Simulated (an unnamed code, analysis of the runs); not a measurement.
# Conductance against twist: 4,4'-biphenylene with isocyanide ends, rings twisted by 0 degrees, between Cu (111) faces with adatoms, and onwards, part 3 of 3

Wanted: G at twists from flat to perpendicular.

unnamed code; DFT PBE, plane waves, PAW; transmission of a junction between electrodes.

So far, conductance at 300 K, interpolated from T(E) (G₀): step 3 (Landauer integrals) 0.0356; step 9 (conductance and thermopower from T(E)) 0.0152.

## Step 10: Transmission between the leads, twist 75 degree

This step: DFT PBE, plane waves, PAW; transmission of a junction between electrodes (unnamed code).

One ring is turned to 75°, with its anchor, and the junction is built anew at the same bond lengths.

input.yaml reads:

```yaml
crystal:
  lattice:
    - [7.7003928471, 0.0, 0.0]
    - [3.8501964236, 6.6687358247, 0.0]
    - [0.0, 0.0, 28.4679397663]
  atoms:
    - { symbol: Cu, position: [0.833333333, 0.833333333, 0.0] }
    - { symbol: Cu, position: [0.833333333, 0.166666667, 0.0] }
    - { symbol: Cu, position: [0.833333333, 0.5, 0.0] }
    - { symbol: Cu, position: [0.166666667, 0.833333333, 0.0] }
    - { symbol: Cu, position: [0.166666667, 0.166666667, 0.0] }
    - { symbol: Cu, position: [0.166666667, 0.5, 0.0] }
    - { symbol: Cu, position: [0.5, 0.833333333, 0.0] }
    - { symbol: Cu, position: [0.5, 0.166666667, 0.0] }
    - { symbol: Cu, position: [0.5, 0.5, 0.0] }
    - { symbol: Cu, position: [0.944444444, 0.944444444, 0.073619008] }
    - { symbol: Cu, position: [0.944444444, 0.277777778, 0.073619008] }
    - { symbol: Cu, position: [0.944444444, 0.611111111, 0.073619008] }
    - { symbol: Cu, position: [0.277777778, 0.944444444, 0.073619008] }
    - { symbol: Cu, position: [0.277777778, 0.277777778, 0.073619008] }
    - { symbol: Cu, position: [0.277777778, 0.611111111, 0.073619008] }
    - { symbol: Cu, position: [0.611111111, 0.944444444, 0.073619008] }
    - { symbol: Cu, position: [0.611111111, 0.277777778, 0.073619008] }
    - { symbol: Cu, position: [0.611111111, 0.611111111, 0.073619008] }
    - { symbol: Cu, position: [0.055555556, 0.055555556, 0.147238015] }
    - { symbol: Cu, position: [0.055555556, 0.388888889, 0.147238015] }
    - { symbol: Cu, position: [0.055555556, 0.722222222, 0.147238015] }
    - { symbol: Cu, position: [0.388888889, 0.055555556, 0.147238015] }
    - { symbol: Cu, position: [0.388888889, 0.388888889, 0.147238015] }
    - { symbol: Cu, position: [0.388888889, 0.722222222, 0.147238015] }
    - { symbol: Cu, position: [0.722222222, 0.055555556, 0.147238015] }
    - { symbol: Cu, position: [0.722222222, 0.388888889, 0.147238015] }
    - { symbol: Cu, position: [0.722222222, 0.722222222, 0.147238015] }
    - { symbol: Cu, position: [0.5, 0.5, 0.215703693] }
    - { symbol: C, position: [0.500002321, 0.500000807, 0.285845755] }
    - { symbol: "N", position: [0.500003683, 0.500001281, 0.327014023] }
    - { symbol: C, position: [0.500005155, 0.500001938, 0.375767096] }
    - { symbol: C, position: [0.681730727, 0.416578647, 0.39969192] }
    - { symbol: C, position: [0.681024778, 0.416971773, 0.44877363] }
    - { symbol: C, position: [0.500008058, 0.50000119, 0.474138645] }
    - { symbol: C, position: [0.318989807, 0.583031735, 0.448774211] }
    - { symbol: C, position: [0.318281013, 0.583425492, 0.399692511] }
    - { symbol: C, position: [0.50000914, 0.499999777, 0.52586137] }
    - { symbol: C, position: [0.538596116, 0.634050851, 0.551226311] }
    - { symbol: C, position: [0.538667796, 0.63462481, 0.600308018] }
    - { symbol: C, position: [0.500007688, 0.499998737, 0.624232905] }
    - { symbol: C, position: [0.461349032, 0.365372726, 0.600307563] }
    - { symbol: C, position: [0.461422251, 0.365947632, 0.551225871] }
    - { symbol: "N", position: [0.500005703, 0.499998966, 0.672985962] }
    - { symbol: C, position: [0.500003594, 0.499999349, 0.714154245] }
    - { symbol: H, position: [0.822618587, 0.351494478, 0.380576079] }
    - { symbol: H, position: [0.82371565, 0.349983955, 0.467329649] }
    - { symbol: H, position: [0.176300067, 0.650019064, 0.467330699] }
    - { symbol: H, position: [0.177392052, 0.648509483, 0.380577129] }
    - { symbol: H, position: [0.56726206, 0.740850696, 0.532670199] }
    - { symbol: H, position: [0.56817586, 0.739297385, 0.619423829] }
    - { symbol: H, position: [0.431840355, 0.260699628, 0.619422999] }
    - { symbol: H, position: [0.432756556, 0.259148393, 0.532669422] }
    - { symbol: Cu, position: [0.5, 0.5, 0.784296307] }
    - { symbol: Cu, position: [0.277777778, 0.277777778, 0.852761985] }
    - { symbol: Cu, position: [0.277777778, 0.611111111, 0.852761985] }
    - { symbol: Cu, position: [0.277777778, 0.944444444, 0.852761985] }
    - { symbol: Cu, position: [0.611111111, 0.277777778, 0.852761985] }
    - { symbol: Cu, position: [0.611111111, 0.611111111, 0.852761985] }
    - { symbol: Cu, position: [0.611111111, 0.944444444, 0.852761985] }
    - { symbol: Cu, position: [0.944444444, 0.277777778, 0.852761985] }
    - { symbol: Cu, position: [0.944444444, 0.611111111, 0.852761985] }
    - { symbol: Cu, position: [0.944444444, 0.944444444, 0.852761985] }
    - { symbol: Cu, position: [0.388888889, 0.388888889, 0.926380992] }
    - { symbol: Cu, position: [0.388888889, 0.722222222, 0.926380992] }
    - { symbol: Cu, position: [0.388888889, 0.055555556, 0.926380992] }
    - { symbol: Cu, position: [0.722222222, 0.388888889, 0.926380992] }
    - { symbol: Cu, position: [0.722222222, 0.722222222, 0.926380992] }
    - { symbol: Cu, position: [0.722222222, 0.055555556, 0.926380992] }
    - { symbol: Cu, position: [0.055555556, 0.388888889, 0.926380992] }
    - { symbol: Cu, position: [0.055555556, 0.722222222, 0.926380992] }
    - { symbol: Cu, position: [0.055555556, 0.055555556, 0.926380992] }
kpoints:
  mp_grid: { grid: [4, 4, 1] }
scf:
  occupations: { method: fermi_dirac, width: 0.1 }
hamiltonian:
  xc: pbe
output:
  transmission: { leads: [[62, 8]], e_range: [-1.0, 1.0], de: 0.05, kmesh: [4, 4] }
  dos: { projected: true, e_range: [-5, 4] }
  write_potential: true
  write_density: true
  volumetric_format: npy
```

Command:

```console
$ dft run input.yaml --threads 16 --pin off --max-ram 61440MiB --backend cuda --events-out ev --progress --plain --runs-dir out --max-vram 78GiB
```

Numbers of over 12 decimals in the logs are rounded to 6 here.

The program printed:

```text
[...]
GPU FFT provider: cuFFT
GPU libraries: cuBLAS 13.8.1, cuFFT 12.4.0, cuSOLVER 12.3.2
[...]
Crystal: 71 atoms, lattice volume = 1461.882 Å³
Basis set: ecut = 420 eV, 28517 PW (Γ)
Bands: 581, of which v1, the nominal top of the filled ones, is band 484 counted from 1 (483 counted from 0)
Symmetry: 1 space group operations
[...]
k-points: 10 of 16 (time reversal used)
[...]
k-point 9: bands = [... 480 lower, 5.3713, 5.4139, 5.5782, 5.6889, 5.6953, 5.7117, 5.7205, 5.8383, ... 93 higher]
--- Transmission ---
  basis      : 451 plane waves across, 36 finite elements along
  points     : 10, standing for a mesh of 4 x 4
  on the GPU : 10 of these points
[...]
channels       : 7.312500e0 a spin
[...]
junction   : crystal 0 to crystal 0, 0.35 to 26.72 Å
    transmission   : 4.598736e-3 a spin
[...]
[key lines of the parts left out:]
SCF converged after 16 iterations
Free energy (F): -315779.323627 eV
Fermi energy:    5.520950 eV
```

The job ended after 36 s (1 × NVIDIA GB200 with 16 threads of Arm Neoverse V2, shared host; peak memory 7.2 GiB).

The transmission at the computed energy nearest the Fermi level is 0.00460. The lead's Hamiltonian steps by 45.8 meV, which the program calls too much for a lead.

## Step 11: Conductance and thermopower from T(E)

This step: Landauer integrals over the computed T(E), interpolated linearly between its energies (analysis of the runs above).

T(E) held rigid; rough near sharp steps of T(E). Conductance at 300 K against shift of the leads' level:

```csv
shift of the leads' level (eV),conductance at 300 K (G₀)
-0.100,0.00226
-0.050,0.00361
0.000,0.00591
0.050,0.0112
0.100,0.0249
0.150,0.0638
0.200,0.170
0.250,0.390
0.300,0.635
0.350,0.685
0.400,0.580
0.450,0.524
0.500,0.586
0.550,0.708
0.600,0.736
0.650,0.564
```

## Step 12: Transmission, twist 90 degree

This step: DFT PBE, plane waves, PAW; transmission of a junction between electrodes (unnamed code).

One ring is turned to 90°, with its anchor, and the junction is built anew at the same bond lengths.

input.yaml, as its differences from that of step 10:

```diff
@@ -4,3 +4,3 @@
     - [3.8501964236, 6.6687358247, 0.0]
-    - [0.0, 0.0, 28.4679397663]
+    - [0.0, 0.0, 28.4679397662]
   atoms:
@@ -34,26 +34,26 @@
     - { symbol: Cu, position: [0.5, 0.5, 0.215703693] }
-    - { symbol: C, position: [0.500002321, 0.500000807, 0.285845755] }
-    - { symbol: "N", position: [0.500003683, 0.500001281, 0.327014023] }
-    - { symbol: C, position: [0.500005155, 0.500001938, 0.375767096] }
-    - { symbol: C, position: [0.681730727, 0.416578647, 0.39969192] }
-    - { symbol: C, position: [0.681024778, 0.416971773, 0.44877363] }
-    - { symbol: C, position: [0.500008058, 0.50000119, 0.474138645] }
-    - { symbol: C, position: [0.318989807, 0.583031735, 0.448774211] }
-    - { symbol: C, position: [0.318281013, 0.583425492, 0.399692511] }
-    - { symbol: C, position: [0.50000914, 0.499999777, 0.52586137] }
-    - { symbol: C, position: [0.538596116, 0.634050851, 0.551226311] }
-    - { symbol: C, position: [0.538667796, 0.63462481, 0.600308018] }
-    - { symbol: C, position: [0.500007688, 0.499998737, 0.624232905] }
-    - { symbol: C, position: [0.461349032, 0.365372726, 0.600307563] }
-    - { symbol: C, position: [0.461422251, 0.365947632, 0.551225871] }
-    - { symbol: "N", position: [0.500005703, 0.499998966, 0.672985962] }
-    - { symbol: C, position: [0.500003594, 0.499999349, 0.714154245] }
-    - { symbol: H, position: [0.822618587, 0.351494478, 0.380576079] }
-    - { symbol: H, position: [0.82371565, 0.349983955, 0.467329649] }
-    - { symbol: H, position: [0.176300067, 0.650019064, 0.467330699] }
-    - { symbol: H, position: [0.177392052, 0.648509483, 0.380577129] }
-    - { symbol: H, position: [0.56726206, 0.740850696, 0.532670199] }
-    - { symbol: H, position: [0.56817586, 0.739297385, 0.619423829] }
-    - { symbol: H, position: [0.431840355, 0.260699628, 0.619422999] }
-    - { symbol: H, position: [0.432756556, 0.259148393, 0.532669422] }
+    - { symbol: C, position: [0.50000226, 0.50000124, 0.285845755] }
+    - { symbol: "N", position: [0.500003586, 0.500001967, 0.327014023] }
+    - { symbol: C, position: [0.500005017, 0.500002926, 0.375767096] }
+    - { symbol: C, position: [0.681730568, 0.416579782, 0.399691925] }
+    - { symbol: C, position: [0.681024576, 0.41697321, 0.448773635] }
+    - { symbol: C, position: [0.500007834, 0.500002784, 0.474138645] }
+    - { symbol: C, position: [0.318989605, 0.583033173, 0.448774206] }
+    - { symbol: C, position: [0.318280854, 0.583426627, 0.399692506] }
+    - { symbol: C, position: [0.500008872, 0.50000169, 0.52586137] }
+    - { symbol: C, position: [0.491452572, 0.661048358, 0.551226304] }
+    - { symbol: C, position: [0.491339311, 0.661710099, 0.60030801] }
+    - { symbol: C, position: [0.500007486, 0.500000398, 0.624232905] }
+    - { symbol: C, position: [0.508677076, 0.338291053, 0.600307571] }
+    - { symbol: C, position: [0.508565298, 0.338954009, 0.551225878] }
+    - { symbol: "N", position: [0.500005543, 0.50000021, 0.672985962] }
+    - { symbol: C, position: [0.500003493, 0.500000132, 0.714154245] }
+    - { symbol: H, position: [0.822618444, 0.351495496, 0.380576089] }
+    - { symbol: H, position: [0.823715432, 0.349985507, 0.467329659] }
+    - { symbol: H, position: [0.176299849, 0.650020616, 0.467330688] }
+    - { symbol: H, position: [0.177391909, 0.6485105, 0.380577119] }
+    - { symbol: H, position: [0.482940273, 0.788735111, 0.532670184] }
+    - { symbol: H, position: [0.484150157, 0.787275981, 0.619423815] }
+    - { symbol: H, position: [0.515865687, 0.212724522, 0.619423013] }
+    - { symbol: H, position: [0.517077812, 0.211267892, 0.532669436] }
     - { symbol: Cu, position: [0.5, 0.5, 0.784296307] }
```

The program printed:

```text
[...]
GPU FFT provider: cuFFT
GPU libraries: cuBLAS 13.8.1, cuFFT 12.4.0, cuSOLVER 12.3.2
[...]
Crystal: 71 atoms, lattice volume = 1461.882 Å³
Basis set: ecut = 420 eV, 28517 PW (Γ)
Bands: 581, of which v1, the nominal top of the filled ones, is band 484 counted from 1 (483 counted from 0)
Symmetry: 1 space group operations
[...]
k-points: 10 of 16 (time reversal used)
[...]
k-point 9: bands = [... 480 lower, 5.3916, 5.4339, 5.5885, 5.7128, 5.7159, 5.7324, 5.7441, 5.9317, ... 93 higher]
--- Transmission ---
  basis      : 451 plane waves across, 36 finite elements along
  points     : 10, standing for a mesh of 4 x 4
  on the GPU : 10 of these points
[...]
channels       : 7.312500e0 a spin
[...]
junction   : crystal 0 to crystal 0, 0.35 to 26.72 Å
    transmission   : 7.400960e-5 a spin
[...]
[key lines of the parts left out:]
SCF converged after 17 iterations
Free energy (F): -315779.289440 eV
Fermi energy:    5.541752 eV
```

Wall time 36 s (1 × NVIDIA GB200 with 16 threads); peak memory 7.2 GiB; 4.1 min of CPU time.

The transmission, one spin by energy, zero at the Fermi level:

```csv
energy (eV),"transmission, one spin"
-1.000,2.1e-6
-0.900,2.5e-6
-0.800,3.0e-6
-0.700,3.7e-6
-0.600,4.8e-6
-0.500,6.8e-6
-0.450,8.3e-6
-0.350,1.2e-5
-0.250,1.9e-5
-0.150,3.3e-5
-0.050,6.4e-5
0.000,7.4e-5
0.050,1.1e-4
0.150,2.4e-4
0.250,7.9e-4
0.350,0.00505
0.400,0.0123
0.450,0.00995
0.500,0.00410
0.600,0.00143
0.700,8.8e-4
0.800,7.3e-4
0.900,6.1e-4
1.000,5.7e-4
```

The transmission at the computed energy nearest the Fermi level is 7.4e-5. The lead's Hamiltonian steps by 45.8 meV, which the program calls too much for a lead.

## Step 13: Side by side

Times are for 1 × NVIDIA GB200 with 16 threads of Arm Neoverse V2, shared host. The runs compared:

```csv
no.,twist (degree),"transmission at the energy nearest the Fermi level, one spin",step of the lead's Hamiltonian (meV),conductance at 300 K (G₀),time,memory (GiB)
1,0,0.02485,45.7,0.03559,35 s,7.3
2,20,0.02336,45.8,0.03264,37 s,7.4
3,40,0.01893,45.8,0.02556,37 s,7.4
4,60,0.01162,45.8,0.01521,39 s,7.4
5,75,0.004599,45.8,0.005907,36 s,7.2
6,90,7.40e-5,45.8,8.30e-5,36 s,7.2
```

The runs together. Transmission against energy, zero at the Fermi level:

```csv
energy (eV),0,20,40,60,75,90
-1.000,2.6e-4,2.3e-4,1.6e-4,7.8e-5,2.5e-5,2.1e-6
-0.850,3.3e-4,3.0e-4,2.1e-4,1.1e-4,3.6e-5,2.8e-6
-0.700,4.4e-4,4.0e-4,3.0e-4,1.6e-4,5.5e-5,3.7e-6
-0.550,6.7e-4,6.3e-4,4.9e-4,2.7e-4,9.7e-5,5.5e-6
-0.450,0.00106,1.0e-3,7.9e-4,4.5e-4,1.7e-4,8.3e-6
-0.300,0.00221,0.00210,0.00170,0.00102,3.9e-4,1.5e-5
-0.150,0.00643,0.00613,0.00505,0.00311,0.00122,3.3e-5
0.000,0.0249,0.0234,0.0189,0.0116,0.00460,7.4e-5
0.150,0.354,0.289,0.195,0.100,0.0349,2.4e-4
0.200,0.758,0.788,0.597,0.306,0.0952,4.2e-4
0.300,0.233,0.250,0.384,0.750,0.818,0.00182
0.450,0.065,0.0723,0.100,0.181,0.454,0.00995
0.550,0.0510,0.0575,0.0830,0.177,0.750,0.00216
0.700,0.0549,0.0640,0.106,0.392,0.251,8.8e-4
0.850,0.0938,0.114,0.227,0.900,0.0520,7.4e-4
1.000,0.122,0.160,0.503,0.207,0.0164,5.7e-4
```

## Step 14: Conductance and thermopower from T(E)

This step: Landauer integrals over the computed T(E), interpolated linearly between its energies (analysis of the runs above).

The thermopower is -47.7 μV/K. The Lorenz ratio is 1.17, where the Wiedemann-Franz law gives 1. These values rest on a semilocal level alignment and on the mesh across the current. Moving the level by up to 0.1 eV either way gives -77 to -41 μV/K.

## Step 15: The trend

This step: linear fit against the squared cosine of the twist (analysis of the runs above).

A straight line in cos²θ tests the law expected of π overlap.

The conductance at 300 K, interpolated from T(E) by cos^2 of the twist angle:

```csv
cos^2 of the twist angle,"conductance at 300 K, interpolated from T(E) (G₀)"
0.000,8.3e-5
0.067,0.00591
0.250,0.0152
0.587,0.0256
0.883,0.0326
1.000,0.0356
```

Least-squares line through the conductance at 300 K, interpolated from T(E) (values against cos^2 of the twist angle). The fit:

```csv
slope,intercept,r.m.s. residual,points
0.03368,0.003522,0.002261,6
```

## Step 16: Results

| Item | Value |
| --- | --- |
| conductance, twist 0° | 0.0356 G₀ |
| conductance, twist 20° | 0.0326 G₀ |
| conductance, twist 40° | 0.0256 G₀ |
| conductance, twist 60° | 0.0152 G₀ |
| conductance, twist 75° | 0.00591 G₀ |
| conductance, twist 90° | 8.3e-5 G₀ |
| thermopower, twist 90° | -47.7 μV/K |

What this shows: From the flat to the most twisted form the conductance changes by a factor of 429. Scaled from the flat form, cos²θ would give 0.021 at 40° (computed 0.026), 0.0089 at 60° (computed 0.015) and 0.0024 at 75° (computed 0.0059). The conductance falls at every step of the twist, as where the overlap of the rings' π orbitals carries the current. The geometries were built with one ring and its anchor turned and were not relaxed; the contacts and the cell's length stay the same. A peak of T(E) lies close to the Fermi level, so the values hang on its place, which a semilocal functional gives only roughly, and a spin-polarised solution was not tried. The energy step of 0.05 eV was too wide for the program's own thermal average, so the values at 300 K come from a linear interpolation of T(E) and are rough where T(E) is steep. The mesh of 4 × 4 points across the current is coarse: where the lead's channel count steps, T(E) can show bumps that belong to the mesh. Transport is coherent and elastic here: the atoms are frozen, so scattering by vibrations plays no part. In 6 runs the program finds the step of the lead's Hamiltonian too large, so longer leads may change the transmission. A cell with an odd number of electrons ran without spin; a level of the scatterer near the Fermi level could split if spin were allowed.

[Logs are printed without paths, hosts, clocks, repeated set-up lines and the standing remarks that a program may print on its own settings, such as how far it seeks lower states.]

[Hosts, paths, dates, database ids (printed as entryN), source tags and the programs' standing remarks are cut or masked in the printed files.]
